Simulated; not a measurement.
# linear Nb chain under tension and compression, part 2 of 3

Aim: how do moment and conductance of the linear Nb chain follow its length?

DFT RPBE, plane waves, PAW; relaxation of a chain's period (the session's first sound run).

So far, absolute moment (μB): step 2 (relaxing the period) 1.33.

## Step 3: The chain at a fixed length, period over the relaxed period 0.88, k-mesh 1×1×39

This step: DFT RPBE, plane waves, PAW; channels and complex bands of a perfect chain.

The period is set to 0.88 times the relaxed one: shorter bonds widen the bands.

The cell differs from the one that the last finished run ended in (c 2.376 → 2.091 Å).

The input, input.yaml:

```yaml
crystal:
  lattice:
    - [7.5, 0.0, 0.0]
    - [0.0, 7.5, 0.0]
    - [0.0, 0.0, 2.0907509746]
  atoms:
    - { symbol: Nb, position: [0.5, 0.5, 0.0], spin: 0.62 }
magnetization:
  spin_polarized: true
kpoints:
  mp_grid: { grid: [1, 1, 39] }
scf:
  occupations: { method: fermi_dirac, width: 0.05 }
hamiltonian:
  xc: rpbe
output:
  transmission:
    e_range: [-2, 2]
    de: 0.035
    kmesh: [1, 1]
    reduced_basis: true
    leads: [[0, 0]]
  stress: true
```

Command:

```bash
> dft run input.yaml --threads 4 --pin off --max-ram 8192MiB --backend cpu --events-out ev --progress --plain --runs-dir out
```

Numbers of over 12 decimals in the logs are rounded to 6 here.

What it wrote:

```text
[...]
Crystal: 1 atoms, lattice volume = 117.605 Å³
Basis set: ecut = 420 eV, 2319 PW (Γ)
Bands: 11, of which v1, the nominal top of the filled ones, is band 7 counted from 1 (6 counted from 0)
Symmetry: 16 space group operations
[...]
k-points: 20 of 39
[...]
Starting moments: Σ|m| = 0.62 μB on 1 of 1 site
[...]
SCF iter   1: F=—  HF=-4553.836139 eV  |F-HF|=—  |Δ(HF+E_count)|=         —  Δρ=1.57e-2 (↑1.23e-2 ↓1.57e-2)  dr2=1.00e0  dr2_m=3.93e-2  M=0.198 μB ∫|m|=0.198 μB  β_m=0.30  ethr=3.10e-3  ⟨swp⟩=6.7  Hψ=2973  notcnv=0
[...]
SCF iter  11: F=-4554.580522 eV  HF=-4554.580522 eV  |F-HF|=0.00e0  |Δ(HF+E_count)|=  1.82e-12  Δρ=2.99e-8 (↑2.99e-8 ↓2.54e-8)  dr2=2.28e-12  dr2_m=5.86e-13  M=0.000 μB ∫|m|=0.000 μB  ethr=1.00e-12  ⟨swp⟩=3.1  Hψ=1447  notcnv=0
SCF 1 converged in 11 iterations: F = -4554.580522 eV  dr2 = 2.28e-12
[...]
the search or the solves at the SCF's close seem to have found levels that the self-consistency loop had missed (the run counts 2). By its estimate they hold under 1e-12 electrons; where the run keeps them, the occupations were computed again with them
WARN: the starting moments were not kept: the SCF closed with an absolute magnetisation of 1.8e-6 μB, where they sum to 0.62 μB in size (1 site). That is at most 0.1 of that sum. Measured as dr2_m measures the in/out step, that magnetisation stands 7.8e-13 eV from none, at or under the dr2_threshold of 1.0e-7 eV: it is no larger than a step whose dr2_m would equal this threshold. The system may hold no moment; this S [...]
transmission: 6 of 36 steps passed
transmission: 9 of 36 steps passed
[...]
transmission: 36 of 36 steps passed
SCF converged after 11 iterations
Magnetization: 0.0000 μB (6.5000 up, 6.5000 down)
Absolute magnetization: 0.0000 μB (∫|ρ↑−ρ↓|, with the PAW one-centre terms)
[...]
Per-site moments (μB) at R_I (Å): [(2.7830603882093013e-7, 0.862435)]
Free energy (F): -4554.580522 eV
[...]
Internal energy: -4554.570290 eV  (E = F + TS)
E sigma→0 (E₀):  -4554.575406 eV
Entropy (-TS):   -0.010232 eV (-10.232 meV/atom)
Fermi energy:    -0.623183 eV
[...]
--- Stress (GPa, compression-positive) ---
       -0.366435       0.000000       0.000000
        0.000000      -0.366435       0.000000
        0.000000       0.000000      14.909491
  P = ⅓ Tr σ = 4.7255 GPa (47.255 kbar)
--- Band table (eV; the first three rows and the last of 40) ---
  k-point 0 ↑: bands = [... 3 lower, -27.2233, -4.2796, -2.0750, -1.4192, -1.3784, 1.4731, 1.4731, 3.2430]
  k-point 1 ↑: bands = [... 3 lower, -27.2972, -4.1846, -2.0395, -1.4022, -1.3616, 1.4772, 1.4772, 3.2661]
  k-point 2 ↑: bands = [... 3 lower, -27.5137, -3.9103, -1.9279, -1.3515, -1.3114, 1.4856, 1.4856, 3.3356]
  k-point 19 ↓: bands = [... 3 lower, -30.5118, -4.5178, -4.5178, 2.2879, 2.2922, 4.1931, 6.4596, 9.9494]
--- Transmission ---
  basis      : 497 plane waves across, 3 finite elements along
  points     : 1, standing for a mesh of 1 x 1
  filling    : by the input's occupations and mesh, since the crystals that have channels conduct as metals do. If one of these is a semiconductor, that mesh has misplaced its level
  energies   : 115 from -2.000000 to 1.990000 eV about the Fermi level, 0.035000 eV apart; the leads are filled to 0.000000 eV, and channels, transmission and decay are at -0.005000 eV
  crystal 0  : Nb1, at the sites [0, 0], period 2.0908 Å: whole cells are its period
    offset         : up to 0.0000 Å between an atom of the period and one for which it stands
    filled         : 10.8 meV over the level at which it is neutral
    channels       : 6.000000e0 up, 6.000000e0 down
    conductance    : 8.2646e14 S/m² at 300 K; may be off by some 0.0 % by where its bands' edges are placed, 0.0 % from the distance to neutral
```

Elapsed: 26 s, on 4 threads of Arm Neoverse V1, shared host; peak memory 0.49 GiB.

This step gave:

* energy at zero smearing: -4554.5754 eV
* channels at the energy nearest the Fermi level, spin up: 6
* channels at the energy nearest the Fermi level, spin down: 6
* conductance of the lead as this run defines it: 6.000 G₀
* band gap: 0 eV

Table of open channels of the lead by energy, zero at the Fermi level:

```csv
energy (eV),spin up,spin down
-2.00,3,3
-1.90,3,3
-1.79,3,3
-1.69,3,3
-1.58,3,3
-1.48,3,3
-1.37,4,4
-1.23,4,4
-1.12,4,4
-1.02,4,4
-0.92,4,4
-0.81,4,4
-0.70,6,6
-0.60,6,6
-0.49,6,6
-0.39,6,6
-0.28,6,6
-0.18,6,6
-0.07,6,6
-0.01,6,6
0.07,6,6
0.17,6,6
0.28,6,6
0.38,6,6
0.48,6,6
0.59,6,6
0.69,6,6
0.80,6,6
0.91,6,6
1.01,6,6
1.11,6,6
1.22,6,6
1.36,6,6
1.47,6,6
1.57,6,6
1.68,6,6
1.78,6,6
1.89,6,6
1.99,6,6
```

At the computed energy nearest the Fermi level there are 6 spin-up and 6 spin-down channels, and the thermal average gives 6.00 G₀.

## Step 4: At a set period, period over the relaxed period 0.92, k-mesh 1×1×37

The period is set to 0.92 times the relaxed one: shorter bonds widen the bands.

The cell differs from the one that the last finished run ended in (c 2.091 → 2.186 Å).

input.yaml: that of step 3 with these lines changed.

```diff
@@ -4,3 +4,3 @@
     - [0.0, 7.5, 0.0]
-    - [0.0, 0.0, 2.0907509746]
+    - [0.0, 0.0, 2.1857851099]
   atoms:
@@ -10,3 +10,3 @@
 kpoints:
-  mp_grid: { grid: [1, 1, 39] }
+  mp_grid: { grid: [1, 1, 37] }
 scf:
```

What it wrote:

```text
[...]
Crystal: 1 atoms, lattice volume = 122.950 Å³
Basis set: ecut = 420 eV, 2431 PW (Γ)
Bands: 11, of which v1, the nominal top of the filled ones, is band 7 counted from 1 (6 counted from 0)
Symmetry: 16 space group operations
[...]
k-points: 19 of 37
[...]
Starting moments: Σ|m| = 0.62 μB on 1 of 1 site
[...]
--- Transmission ---
  basis      : 497 plane waves across, 3 finite elements along
  points     : 1, standing for a mesh of 1 x 1
[...]
crystal 0  : Nb1, at the sites [0, 0], period 2.1858 Å: whole cells are its period
[...]
filled         : 4.6 meV under the level at which it is neutral
    channels       : 6.000000e0 up, 6.000000e0 down
[...]
[key lines of the parts left out:]
SCF converged after 12 iterations
Magnetization: 0.0000 μB (6.5000 up, 6.5000 down)
Free energy (F): -4554.920035 eV
Fermi energy:    -0.755545 eV
P = ⅓ Tr σ = 1.9368 GPa (19.368 kbar)
```

Wall time 24 s (4 threads); peak memory 0.46 GiB.

At the computed energy nearest the Fermi level there are 6 spin-up and 6 spin-down channels, and the thermal average gives 6.00 G₀.

## Step 5: The chain at a fixed length, period over the relaxed period 0.96, k-mesh 1×1×36

The period is set to 0.96 times the relaxed one: shorter bonds widen the bands.

The cell differs from the one that the last finished run ended in (c 2.186 → 2.281 Å).

input.yaml: that of step 4 with these lines changed.

```diff
@@ -4,3 +4,3 @@
     - [0.0, 7.5, 0.0]
-    - [0.0, 0.0, 2.1857851099]
+    - [0.0, 0.0, 2.2808192451]
   atoms:
@@ -10,3 +10,3 @@
 kpoints:
-  mp_grid: { grid: [1, 1, 37] }
+  mp_grid: { grid: [1, 1, 36] }
 scf:
```

What it wrote:

```text
[...]
Crystal: 1 atoms, lattice volume = 128.296 Å³
Basis set: ecut = 420 eV, 2511 PW (Γ)
Bands: 11, of which v1, the nominal top of the filled ones, is band 7 counted from 1 (6 counted from 0)
Symmetry: 16 space group operations
[...]
k-points: 19 of 36
[...]
Starting moments: Σ|m| = 0.62 μB on 1 of 1 site
[...]
--- Transmission ---
  basis      : 497 plane waves across, 3 finite elements along
  points     : 1, standing for a mesh of 1 x 1
[...]
crystal 0  : Nb1, at the sites [0, 0], period 2.2808 Å: whole cells are its period
[...]
filled         : 3.1 meV under the level at which it is neutral
    channels       : 6.000000e0 up, 6.000000e0 down
[...]
[key lines of the parts left out:]
SCF converged after 12 iterations
Magnetization: 0.0000 μB (6.5000 up, 6.5000 down)
Free energy (F): -4555.071947 eV
Fermi energy:    -0.863777 eV
P = ⅓ Tr σ = 0.3809 GPa (3.809 kbar)
```

Run time: 22 s. Hardware: 4 threads; peak memory 0.47 GiB; 75 s of CPU time.

At the computed energy nearest the Fermi level there are 6 spin-up and 6 spin-down channels, and the thermal average gives 6.00 G₀.

## Step 6: The chain at a fixed length, period over the relaxed period 1, k-mesh 1×1×34

The period is set to 1.0 times the relaxed one, as the point of reference.

input.yaml: that of step 5 with these lines changed.

```diff
@@ -4,3 +4,3 @@
     - [0.0, 7.5, 0.0]
-    - [0.0, 0.0, 2.2808192451]
+    - [0.0, 0.0, 2.3758533803]
   atoms:
@@ -10,3 +10,3 @@
 kpoints:
-  mp_grid: { grid: [1, 1, 36] }
+  mp_grid: { grid: [1, 1, 34] }
 scf:
```

What it wrote:

```text
[...]
Crystal: 1 atoms, lattice volume = 133.642 Å³
Basis set: ecut = 420 eV, 2599 PW (Γ)
Bands: 11, of which v1, the nominal top of the filled ones, is band 7 counted from 1 (6 counted from 0)
Symmetry: 16 space group operations
[...]
k-points: 18 of 34
[...]
Starting moments: Σ|m| = 0.62 μB on 1 of 1 site
[...]
--- Transmission ---
  basis      : 497 plane waves across, 3 finite elements along
  points     : 1, standing for a mesh of 1 x 1
[...]
crystal 0  : Nb1, at the sites [0, 0], period 2.3759 Å: whole cells are its period
[...]
filled         : 10.4 meV over the level at which it is neutral
    channels       : 6.000000e0 up, 5.000000e0 down
[...]
[key lines of the parts left out:]
SCF converged after 18 iterations
Magnetization: 0.9407 μB (6.9704 up, 6.0296 down)
Free energy (F): -4555.072035 eV
Fermi energy:    -0.877646 eV
P = ⅓ Tr σ = -0.5998 GPa (-5.998 kbar)
```

Elapsed: 24 s, on 4 threads; peak memory 0.47 GiB.

At the computed energy nearest the Fermi level there are 6 spin-up and 5 spin-down channels, and the thermal average gives 5.50 G₀.

For the conductance of the lead as this run defines it, step 3 gave 6.00 G₀; this run, with period over the relaxed period 1 and k-mesh 1×1×34, gives 5.50 G₀ (-8 %).

## Step 7: The chain at a fixed length, period over the relaxed period 1.04, k-mesh 1×1×33

The period is set to 1.04 times the relaxed one: longer bonds narrow the bands.

The cell differs from the one that the last finished run ended in (c 2.376 → 2.471 Å).

input.yaml: that of step 6 with these lines changed.

```diff
@@ -4,3 +4,3 @@
     - [0.0, 7.5, 0.0]
-    - [0.0, 0.0, 2.3758533803]
+    - [0.0, 0.0, 2.4708875155]
   atoms:
@@ -10,3 +10,3 @@
 kpoints:
-  mp_grid: { grid: [1, 1, 34] }
+  mp_grid: { grid: [1, 1, 33] }
 scf:
```

What it wrote:

```text
[...]
Crystal: 1 atoms, lattice volume = 138.987 Å³
Basis set: ecut = 420 eV, 2713 PW (Γ)
Bands: 11, of which v1, the nominal top of the filled ones, is band 7 counted from 1 (6 counted from 0)
Symmetry: 16 space group operations
[...]
k-points: 17 of 33
[...]
Starting moments: Σ|m| = 0.62 μB on 1 of 1 site
[...]
--- Transmission ---
  basis      : 497 plane waves across, 4 finite elements along
  points     : 1, standing for a mesh of 1 x 1
[...]
crystal 0  : Nb1, at the sites [0, 0], period 2.4709 Å: whole cells are its period
[...]
filled         : 5.8 meV under the level at which it is neutral
    channels       : 6.000000e0 up, 4.000000e0 down
[...]
[key lines of the parts left out:]
SCF converged after 13 iterations
Magnetization: 1.4931 μB (7.2465 up, 5.7535 down)
Free energy (F): -4555.021294 eV
Fermi energy:    -0.879064 eV
P = ⅓ Tr σ = -1.0278 GPa (-10.278 kbar)
```

It took 31 s on 4 threads; peak memory 0.54 GiB; 1.7 min of CPU time.

At the computed energy nearest the Fermi level there are 6 spin-up and 4 spin-down channels, and the thermal average gives 5.00 G₀. The change of length costs 0.051 eV a cell and leaves an absolute moment of 1.49 μB a cell.

Between step 3 and this run (period over the relaxed period 1.04 and k-mesh 1×1×33) the value for the conductance of the lead as this run defines it moves from 6.00 G₀ to 5.00 G₀ (-17 %).

## Step 8: The chain at a fixed length, period over the relaxed period 1.08, k-mesh 1×1×32

The period is set to 1.08 times the relaxed one: longer bonds narrow the bands.

The cell differs from the one that the last finished run ended in (c 2.471 → 2.566 Å).

input.yaml: that of step 7 with these lines changed.

```diff
@@ -4,3 +4,3 @@
     - [0.0, 7.5, 0.0]
-    - [0.0, 0.0, 2.4708875155]
+    - [0.0, 0.0, 2.5659216507]
   atoms:
@@ -10,3 +10,3 @@
 kpoints:
-  mp_grid: { grid: [1, 1, 33] }
+  mp_grid: { grid: [1, 1, 32] }
 scf:
```

What it wrote:

```text
[...]
Crystal: 1 atoms, lattice volume = 144.333 Å³
Basis set: ecut = 420 eV, 2849 PW (Γ)
Bands: 11, of which v1, the nominal top of the filled ones, is band 7 counted from 1 (6 counted from 0)
Symmetry: 16 space group operations
[...]
k-points: 17 of 32
[...]
Starting moments: Σ|m| = 0.62 μB on 1 of 1 site
[...]
--- Transmission ---
  basis      : 497 plane waves across, 4 finite elements along
  points     : 1, standing for a mesh of 1 x 1
[...]
crystal 0  : Nb1, at the sites [0, 0], period 2.5659 Å: whole cells are its period
[...]
filled         : 19.3 meV under the level at which it is neutral
    channels       : 6.000000e0 up, 4.000000e0 down
[...]
[key lines of the parts left out:]
SCF converged after 9 iterations
Magnetization: 1.6163 μB (7.3081 up, 5.6919 down)
Free energy (F): -4554.906058 eV
Fermi energy:    -0.992448 eV
P = ⅓ Tr σ = -1.5984 GPa (-15.984 kbar)
```

It took 30 s on 4 threads; peak memory 0.54 GiB.

At the computed energy nearest the Fermi level there are 6 spin-up and 4 spin-down channels, and the thermal average gives 5.00 G₀. The change of length costs 0.167 eV a cell and leaves an absolute moment of 1.62 μB a cell.

Between step 3 and this run (period over the relaxed period 1.08 and k-mesh 1×1×32) the value for the conductance of the lead as this run defines it moves from 6.00 G₀ to 5.00 G₀ (-17 %).

## Step 9: At a set period, period over the relaxed period 1.13, k-mesh 1×1×30

The period is set to 1.13 times the relaxed one: longer bonds narrow the bands.

The cell differs from the one that the last finished run ended in (c 2.566 → 2.685 Å).

input.yaml: that of step 8 with these lines changed.

```diff
@@ -4,3 +4,3 @@
     - [0.0, 7.5, 0.0]
-    - [0.0, 0.0, 2.5659216507]
+    - [0.0, 0.0, 2.6847143197]
   atoms:
@@ -10,3 +10,3 @@
 kpoints:
-  mp_grid: { grid: [1, 1, 32] }
+  mp_grid: { grid: [1, 1, 30] }
 scf:
```

What it wrote:

```text
[...]
Crystal: 1 atoms, lattice volume = 151.015 Å³
Basis set: ecut = 420 eV, 3017 PW (Γ)
Bands: 11, of which v1, the nominal top of the filled ones, is band 7 counted from 1 (6 counted from 0)
Symmetry: 16 space group operations
[...]
k-points: 16 of 30
[...]
Starting moments: Σ|m| = 0.62 μB on 1 of 1 site
[...]
--- Transmission ---
  basis      : 497 plane waves across, 4 finite elements along
  points     : 1, standing for a mesh of 1 x 1
[...]
crystal 0  : Nb1, at the sites [0, 0], period 2.6847 Å: whole cells are its period
[...]
filled         : 8.6 meV under the level at which it is neutral
    channels       : 6.000000e0 up, 4.000000e0 down
[...]
[key lines of the parts left out:]
SCF converged after 10 iterations
Magnetization: 1.8930 μB (7.4465 up, 5.5535 down)
Free energy (F): -4554.704988 eV
Fermi energy:    -1.064051 eV
P = ⅓ Tr σ = -1.8817 GPa (-18.817 kbar)
```

Wall time 27 s (4 threads); peak memory 0.52 GiB; 93 s of CPU time.

Table of open channels of the lead by energy, zero at the Fermi level:

```csv
energy (eV),spin up,spin down
-2.000,1,1
-1.790,3,1
-1.615,3,1
-1.405,4,1
-1.195,4,1
-0.985,4,3
-0.810,4,3
-0.600,6,3
-0.390,6,3
-0.215,6,4
-0.005,6,4
0.205,6,4
0.415,6,4
0.590,4,4
0.800,4,6
1.010,4,6
1.185,4,6
1.395,3,6
1.605,3,6
1.815,1,6
```

At the computed energy nearest the Fermi level there are 6 spin-up and 4 spin-down channels, and the thermal average gives 5.00 G₀. The change of length costs 0.370 eV a cell and leaves an absolute moment of 1.89 μB a cell.

For the conductance of the lead as this run defines it, step 3 gave 6.00 G₀; this run, with period over the relaxed period 1.13 and k-mesh 1×1×30, gives 5.00 G₀ (-17 %).

(Continued in part 3 of 3.)

[Logs are printed without paths, hosts, clocks, repeated set-up lines and the standing remarks that a program may print on its own settings, such as how far it seeks lower states.]

[Hosts, paths, dates, database ids (printed as entryN), source tags and the programs' standing remarks are cut or masked in the printed files.]
